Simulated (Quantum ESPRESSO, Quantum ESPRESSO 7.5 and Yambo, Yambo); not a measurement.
# BaS (honeycomb monolayer): G0W0 with and without spin-orbit coupling

Is the spin-orbit change of the gap of BaS (honeycomb monolayer) the same in DFT and in GW?

Method: PBE and many-body steps on it, plane waves, in Quantum ESPRESSO 7.5 and Yambo 5.3.0.

### 1. The starting structure

The cell holds 2 atoms: 1 Ba and 1 S. Its edges and angles: a = 5.127 Å, b = 5.127 Å, c = 14.000 Å, α = 90.0°, β = 90.0°, γ = 120.0°. Vacuum lies along c.

The structure was relaxed with PBE. The runs that relaxed it are not among those shown. Spin-orbit coupling is left out unless a step names it.

### 2. Empty states on the mesh, 6×6×1 mesh, 180 bands

This step: Quantum ESPRESSO 7.5; DFT, PBE, plane waves, norm-conserving pseudopotentials.

The sums over transitions need many empty states on a uniform mesh; this step solves for them.

The input, pw.in:

```
&control
  calculation = 'nscf'
  prefix = 'x'
  outdir = 'o'
  pseudo_dir = 'pseudo'
/
&system
  ibrav = 0
  nat = 2
  ntyp = 2
  ecutwfc = 40.0
  nbnd = 180
  force_symmorphic = .true.
/
&electrons
  conv_thr = 1e-9
  electron_maxstep = 80
  diago_full_acc = .true.
  diago_thr_init = 5e-6
/
ATOMIC_SPECIES
  Ba 137.33 Ba.upf
  S 32.06 S.upf
CELL_PARAMETERS angstrom
  5.1272411601 -0.0000000000 0.0000000000
  -2.5636205800 4.4403210960 0.0000000000
  0.0000000000 0.0000000000 14.0000000000
ATOMIC_POSITIONS crystal
  Ba 0.3333333333 0.6666666667 0.5000832951
  S 0.6666666667 0.3333333333 0.4999167049
K_POINTS automatic
  6 6 1 0 0 0
```

The run is started by

```
> OMP_NUM_THREADS=1 mpirun -n 4 pw.x -nk 4 -in pw.in > pw.out
```

What it wrote:

```text
Program PWSCF v.7.5 starts

     This program is part of the open-source Quantum ESPRESSO suite
     for quantum simulation of materials; please cite
         "P. Giannozzi et al., J. Phys.:Condens. Matter 21 395502 (2009);
         "P. Giannozzi et al., J. Phys.:Condens. Matter 29 465901 (2017);
         "P. Giannozzi et al., J. Chem. Phys. 152 154105 (2020);
     in publications or presentations arising from this work. More details at

     Atomic positions and unit cell read from directory:
     o/x.save/

     Message from routine setup:
[...]
18.9313  18.9465  19.0419  19.1059  19.7025  19.7758  20.1969  20.5642
     [... 11 further rows ...]
    35.3485  35.9397  36.1677  36.4291  36.5671  36.5775  36.9414  36.9967
    37.0189  37.0588  37.3522  37.4455

          k = 0.0000-0.5774 0.0000 (  9186 PWs)   bands (ev):

     [... further k-points ...]

     highest occupied, lowest unoccupied level (ev):    -2.0025    0.3784

     XML data file, pseudopotentials, collected wavefunctions

=------------------------------------------------------------------------------=
   JOB DONE.
=------------------------------------------------------------------------------=
```

The job ended after 42 s (4 MPI ranks of Arm Neoverse V1, shared host; peak memory 0.79 GiB; 2.8 min of CPU time).

Numbers from this step:

- gap: 2.381 eV
- k of the valence top: 0.3333, 0.3333, 0
- k of the conduction bottom: 0, 0, 0
- least direct gap: 2.651 eV
- k points computed: 7
- lowest point of the top converged band, above the valence top: 38.05 eV

On this mesh the gap is 2.381 eV.

The density comes from a self-consistent run that is not shown.

### 3. Conversion and set-up

This step: Yambo 5.3.0; conversion and set-up on PBE, plane waves, norm-conserving pseudopotentials.

The states are converted to the many-body program's format and the q mesh is built.

The run is started by

```
> (cd o/x.save; p2y > p2y.log; mv SAVE ../..); yambo > setup.log
```

What it wrote:

```text
 Yambo, version 5.3.0

 [02] CORE Variables Setup
 =========================

  [02.01] Unit cells
  ==================

  Cell kind             :  HCP
  Atoms in the cell     :  Ba  S
  number of Ba atoms    :  1
  number of S  atoms    :  1

  List of atomic masses
  Mass of Ba    :  137.3300
  Mass of S     :  32.06000

  List of atomic coordinates    : [cc]
  Ba1       : -0.42146E-09   5.5940       13.230      order 1
  S1       :   4.84454   2.79700  13.22588  order 2

  Alat factors          :   9.68908   8.39099  26.45617 [a.u.]
[...]
BZ  Q-points                                      :   36

 K/Q-points units:
 rlu = crystal or reduced units; cc = cartesian coordinates; iku = interal k-units

 Q [1]          [rlu]:  0.000000  0.000000  0.000000
 Q [2]          [rlu]:  0.27304E-18  0.16667       0.0000
 Q [3]          [rlu]:  0.54608E-18  0.33333       0.0000
 Q [4]          [rlu]: -0.81912E-18 -0.50000       0.0000
 Q [5]          [rlu]:  0.166667  0.166667  0.000000
 Q [6]          [rlu]:  0.166667  0.333333  0.000000
 Q [7]          [rlu]:  0.333333  0.333333  0.000000

  [03.01] X indexes
  =================

   [03.01.01] Sigma indexes
   ========================

 [06] Game Over & Game summary
```

### 4. Scalar-relativistic

G0W0 replaces the xc potential by the self-energy, built once from these orbitals. Only a window of levels is corrected, while the sums run over the empty bands that the input names.

This step: G0W0 on PBE, plane waves, norm-conserving pseudopotentials.

The input, gw1.in:

```
HF_and_locXC
gw0
dyson
ppa
em1d
rim_cut
rim_w
RandQpts= 3000000
RandGvec= 100 RL
CUTGeo= "slab z"
RandGvecW= 9 RL
EXXRLvcs= 40 Ry
VXCRLvcs= 160 Ry
Chimod= "HARTREE"
% BndsRnXp
 1 | 180 |
%
NGsBlkXp= 8 Ry
% LongDrXp
 1 | 1 | 0 |
%
% GbndRnge
 1 | 180 |
%
DysSolver= "n"
ExtendOut
PPAPntXp= 27.21138 eV
% QPkrange
 7 | 7 | 7 | 10 |
 1 | 1 | 7 | 10 |
%
```

The run is started by

```
> OMP_NUM_THREADS=1 mpirun -n 4 yambo -F gw1.in -J gw1 -C gw1 > gw1.log
```

What it wrote:

```text
 Yambo, version 5.3.0

 [02] CORE Variables Setup
 =========================

  [... cell, symmetries and grids as in the set-up ...]

  [02.05] Energies & Occupations
  ==============================

  [X] === General ===
  [X] Electronic Temperature                        :  0.000000  0.000000 [eV K]
  [X] Bosonic    Temperature                        :  0.000000  0.000000 [eV K]
  [X] Finite Temperature mode                       : no
  [X] El. density                                   :  0.50199E+23 [cm-3]
  [X] Fermi Level                                   : -2.002535 [eV]

  [X] === Gaps and Widths ===
  [X] Conduction Band Min                           :  2.380908 [eV]
  [X] Valence Band Max                              :  0.000000 [eV]
  [X] Filled Bands                                  :   8
  [X] Empty Bands                                   :    9  180
  [X] Direct Gap                                    :  2.651358 [eV]
  [X] Direct Gap localized at k                     :  1
  [X] Indirect Gap                                  :  2.380908 [eV]
  [X] Indirect Gap between kpts                     :   7   1
  [X] Last valence band width                       :  0.400625 [eV]
  [X] 1st conduction band width                     :  1.178686 [eV]

 [03] Transferred momenta grid and indexing
 ==========================================

 IBZ Q-points                                      :   7
 BZ  Q-points                                      :   36

 K/Q-points units:
 rlu = crystal or reduced units; cc = cartesian coordinates; iku = interal k-units

 Q [1]          [rlu]:  0.000000  0.000000  0.000000
 Q [2]          [rlu]:  0.27304E-18  0.16667       0.0000
 Q [3]          [rlu]:  0.54608E-18  0.33333       0.0000
 Q [4]          [rlu]: -0.81912E-18 -0.50000       0.0000
 Q [5]          [rlu]:  0.166667  0.166667  0.000000
 Q [6]          [rlu]:  0.166667  0.333333  0.000000
 Q [7]          [rlu]:  0.333333  0.333333  0.000000

 [04] Coloumb potential Random Integration (RIM)
 ===============================================

 Performing RIM of v_slab

  [04.01] RIM initialization
  ==========================

  * Diagonal components only detected *

  8 x (sBL volume)        :  0.025627 [a.u.]
  sBZ random points       :  3000000
  Points outside the sBZ  :  24000829
  RL volume               :  0.115323 [a.u.]
  Integrated volume       :  0.115319 [a.u.]

  [04.02] RIM integrals
  =====================

  Gamma point sphere radius             :  0.029304 [a.u.]
  Points outside the sphere             :  2398884
  [Int_sBZ(q=0) 1/q^2]*(Vol_sBZ)^(-1/3) =:  7.176708
                                 should be <:  7.795600

  Summary of Coulomb integrals for non-metallic bands |Q|[au] RIM/Bare

  Q [1] 0.100000E-4 0.920610 * Q [2] 0.124800 0.875110
  Q [5] 0.216160 0.976543 * Q [3] 0.249600 0.990589
  Q [6] 0.330190 1.005129 * Q [4] 0.374401 1.007475
  Q [7] 0.432321 1.007849
  Non-periodic chartesian directions : none
  Optical renormalization            :  26.45617 [au]
  Polarizability dimension           : length

 [05] Coloumb potential CutOffslab
 =================================

 Cut directionsZ
 Slab Cutoff:Z
 Symmetry test passed : yes

 [06] Dipoles
 ============

  [06.01] Setup: observables and procedures
  =========================================

 [07] Dynamic Dielectric Matrix (PPA)
 ====================================

 [WR./gw1//ndb.pp]---------------------------------------------------------------
  Brillouin Zone Q/K grids (IBZ/BZ)                :    7   36    7   36
  RL vectors                                       :  11103 [WF]
  Coulomb cutoff potential                         : slab z
  Electronic Temperature                           :  0.000000 [K]
  Bosonic    Temperature                           :  0.000000 [K]
  PPA    diel. fun.  energies                      : Perdew, Burke & Ernzerhof(X)+Perdew, Burke & Ernzerhof(C)
  wavefunctions                                    : Perdew, Burke & Ernzerhof(X)+Perdew, Burke & Ernzerhof(C)
[...]
<7|nlXC|7> = -15.25533 -0.10011E-16 <7|lXC|7> = -11.79405 -0.14751E-17
 <8|nlXC|8> = -14.25833  0.17656E-17 <8|lXC|8> = -10.91600  0.18882E-15
 <9|nlXC|9> = -1.374671 -0.23217E-18 <9|lXC|9> = -3.969183  0.47204E-16
 <10|nlXC|10> = -1.069787  0.25353E-18 <10|lXC|10> = -2.751340  0.000000

  Corrections @ K [7] :  [eV]
 <7|nlXC|7> = -14.28036  0.11779E-16 <7|lXC|7> = -10.93212  0.000000
 <8|nlXC|8> = -15.56106  0.13283E-16 <8|lXC|8> = -12.29724  0.000000
 <9|nlXC|9> = -4.088794  0.12727E-17 <9|lXC|9> = -7.716453 -0.70806E-16
 <10|nlXC|10> = -3.177093 -0.30112E-18 <10|lXC|10> = -6.802548 -0.94408E-16

  [08.01] Hartree-Fock occupations report
  =======================================

  [Hartree-Fock] === General ===
  [Hartree-Fock] Electronic Temperature             :  0.000000  0.000000 [eV K]
  [Hartree-Fock] Bosonic    Temperature             :  0.000000  0.000000 [eV K]
  [Hartree-Fock] Finite Temperature mode            : no
  [Hartree-Fock] El. density                        :  0.50199E+23 [cm-3]
  [Hartree-Fock] Fermi Level                        : -2.002535 [eV]

  [Hartree-Fock] === Gaps and Widths ===
  [Hartree-Fock] Conduction Band Min                :  2.619507 [eV]
  [Hartree-Fock] Valence Band Max                   : -0.128629 [eV]
  [Hartree-Fock] Filled Bands                       :   8
  [Hartree-Fock] Empty Bands                        :    9  180
  [Hartree-Fock] Direct Gap                         :  2.944507 [eV]
  [Hartree-Fock] Direct Gap localized at k          :  2
  [Hartree-Fock] Indirect Gap                       :  2.748136 [eV]
  [Hartree-Fock] Indirect Gap between kpts          :   6   2
  [Hartree-Fock] Last valence band width            :  3.484156 [eV]
  [Hartree-Fock] 1st conduction band width          :  4.283330 [eV]

 [09] Dyson equation: Newton solver
 ==================================

  [09.01] RIM-W interpolation
  ===========================

  [WARNING] RIM-W works only for 2D semiconductors with slab cutoff
  Found compatible q grid: 2D
  q_min[ 1 ]:  0.16667      0.41592E-11   0.0000     [rlu]
   0.166667  0.083333  0.000000 [iku]
  q_min[ 2 ]:  0.27304E-18  0.16667       0.0000     [rlu]
   0.27304E-18  0.16667       0.0000     [iku]
  G-vectors :  13
  G-vectors loaded:  125
  Number of interpolated frequencies:  2

  Evaluating coefficients q = 0
  Evaluating coefficients q = 0

  [09.02] RIM-W integrals
  =======================

  8 x (sBL volume)        :  0.025627 [a.u.]
  sBZ random points       :  3000000
  Points outside the sBZ  :  24000829
  RL volume               :  0.115323 [a.u.]
  Integrated volume       :  0.115319 [a.u.]

  [09.03] RIM integrals
  =====================

  Comparison between head Wc = W - v averages: < Wc > [au] RIM-W/RIM

   < -Wc [Q = 1] > 0.873532E-2 0.521086E-5 * < -Wc [Q = 2] > 0.002814 0.002745
   < -Wc [Q = 3] > 0.678959E-3 0.671232E-3 * < -Wc [Q = 4] > 0.247696E-3 0.245414E-3
   < -Wc [Q = 5] > 0.942616E-3 0.931477E-3 * < -Wc [Q = 6] > 0.345031E-3 0.342108E-3
   < -Wc [Q = 7] > 0.170486E-3 0.169525E-3

  Comparison between head Wc = W - v averages: < Wc > [au] RIM-W/RIM

   < -Wc [G = 1,G`=0] > 0.873532E-2 0.521086E-5 * < -Wc [G = 2,G`=0] >-0.710699E-3  0.00000
   < -Wc [G = 3,G`=0] >-0.710699E-3  0.00000 * < -Wc [G = 4,G`=0] > 0.364080E-4  0.00000
   < -Wc [G = 5,G`=0] > 0.364080E-4  0.00000 * < -Wc [G = 6,G`=0] >-0.233725E-4  0.00000
   < -Wc [G = 7,G`=0] >-0.233725E-4  0.00000 * < -Wc [G = 8,G`=0] >-0.209336E-5  0.00000
   < -Wc [G = 9,G`=0] >-0.693784E-6  0.00000 * < -Wc [G = 10,G`=0] >-0.204789E-5  0.00000
   < -Wc [G = 11,G`=0] >-0.219222E-5  0.00000 * < -Wc [G = 12,G`=0] >-0.608118E-6  0.00000
   < -Wc [G = 13,G`=0] >-0.214011E-5  0.00000

 [10] G0W0 (W PPA)
 =================

 [  GW  ] Bands range     :    1  180
 [GW/PPA] G damping       :  0.100000 [eV]

 QP @ state[ 1 ] K range:  1  1
 QP @ state[ 1 ] b range:   7  10
 QP @ state[ 2 ] K range:   7   7
 QP @ state[ 2 ] b range:   7  10

  Sc/G bands                                       :    1  180
  Sc/G damping                                     :  0.100000 ev
  Sc bands terminator                              : no
  Sx RL components                                 :   9173

  QP @ state[ 1 ] K range                          :  1  1
  QP @ state[ 1 ] b range                          :   7  10
  QP @ state[ 2 ] K range                          :   7   7
  QP @ state[ 2 ] b range                          :   7  10
  GF energies kind                                 : Perdew, Burke & Ernzerhof(X)+Perdew, Burke & Ernzerhof(C)
  GF WF`s kind                                     : Perdew, Burke & Ernzerhof(X)+Perdew, Burke & Ernzerhof(C)
  Xs energies kind                                 : Perdew, Burke & Ernzerhof(X)+Perdew, Burke & Ernzerhof(C)
  Xs WF`s kind                                     : Perdew, Burke & Ernzerhof(X)+Perdew, Burke & Ernzerhof(C)

 [14] Game Over & Game summary
```

Numbers from this step:

- G0W0 gap on the points computed: 4.614 eV
- starting gap on the mesh: 2.381 eV
- k of the valence top: 0.3333, 0.3333, 0
- k of the conduction bottom: 0, 0, 0
- least direct G0W0 gap on the computed points: 5.047 eV
- Z at the valence top: 0.8013
- Z at the conduction bottom: 0.8917

The gap on the mesh goes from 2.38 eV to 4.61 eV, a correction of +2.23 eV.

### 5. Empty states on the mesh, 6×6×1 mesh, 360 bands

This step: Quantum ESPRESSO 7.5; DFT, PBE with spin-orbit coupling, plane waves, norm-conserving pseudopotentials.

Changes to pw.in since step 2:

```diff
@@ -11,4 +11,6 @@
   ecutwfc = 40.0
-  nbnd = 180
+  nbnd = 360
   force_symmorphic = .true.
+  noncolin = .true.
+  lspinorb = .true.
 /
```

The run is started by

```
> OMP_NUM_THREADS=1 mpirun -n 4 pw.x -nk 4 -in pw.in > pw.out
```

What it wrote:

```text
[banner, memory and clock lines left out]
Program PWSCF v.7.5 starts

     Atomic positions and unit cell read from directory:
     o/x.save/

     Message from routine setup:
     using ibrav=0 with symmetry is DISCOURAGED, use correct ibrav instead

     G-vector sticks info

     bravais-lattice index     =            0
     lattice parameter (alat)  =       9.6891  a.u.
     unit-cell volume          =    2150.9126 (a.u.)^3
     number of atoms/cell      =            2
     number of atomic types    =            2
     number of electrons       =        16.00
[...]
[... 33 further rows ...]
[...]
k = 0.0000 0.1925 0.0000 (  9199 PWs)   bands (ev):

[...]
[... 33 further rows ...]
[...]
k = 0.0000 0.3849 0.0000 (  9207 PWs)   bands (ev):

[...]
[... 33 further rows ...]
    36.5644  36.5645  36.5800  36.5801  36.9371  36.9373  36.9935  36.9937
    37.0240  37.0240  37.0588  37.0589  37.3523  37.3523  37.4460  37.4460

          k = 0.0000-0.5774 0.0000 (  9186 PWs)   bands (ev):

     [... further k-points ...]

     highest occupied, lowest unoccupied level (ev):    -1.9376    0.3793

     XML data file, pseudopotentials, collected wavefunctions
```

It took 4.4 min on 4 MPI ranks; peak memory 2.4 GiB; 18 min of CPU time.

This step gave:

```
gap                                                           : 2.317 eV
k of the valence top                                          : 0.3333, 0.3333, 0
k of the conduction bottom                                    : 0, 0, 0
least direct gap                                              : 2.653 eV
k points computed                                             : 7
lowest point of the top converged band, above the valence top : 37.99 eV
```

On this mesh the gap is 2.317 eV.

The density comes from a self-consistent run that is not shown, made with spin-orbit coupling and fully relativistic files.

[end of part 1 of 2]

[Paths, hosts, dates, memory and timing lines, banners, echoed tables and standing remarks are left out of the program output.]

[Logs are printed without paths, hosts, clocks, repeated set-up lines and the standing remarks that a program may print on its own settings, such as how far it seeks lower states.]

[Runs of the session that timed out or met a known fault of the program may be left out.]

[Hosts, paths, dates, database ids (printed as entryN), source tags and the programs' standing remarks are cut or masked in the printed files.]
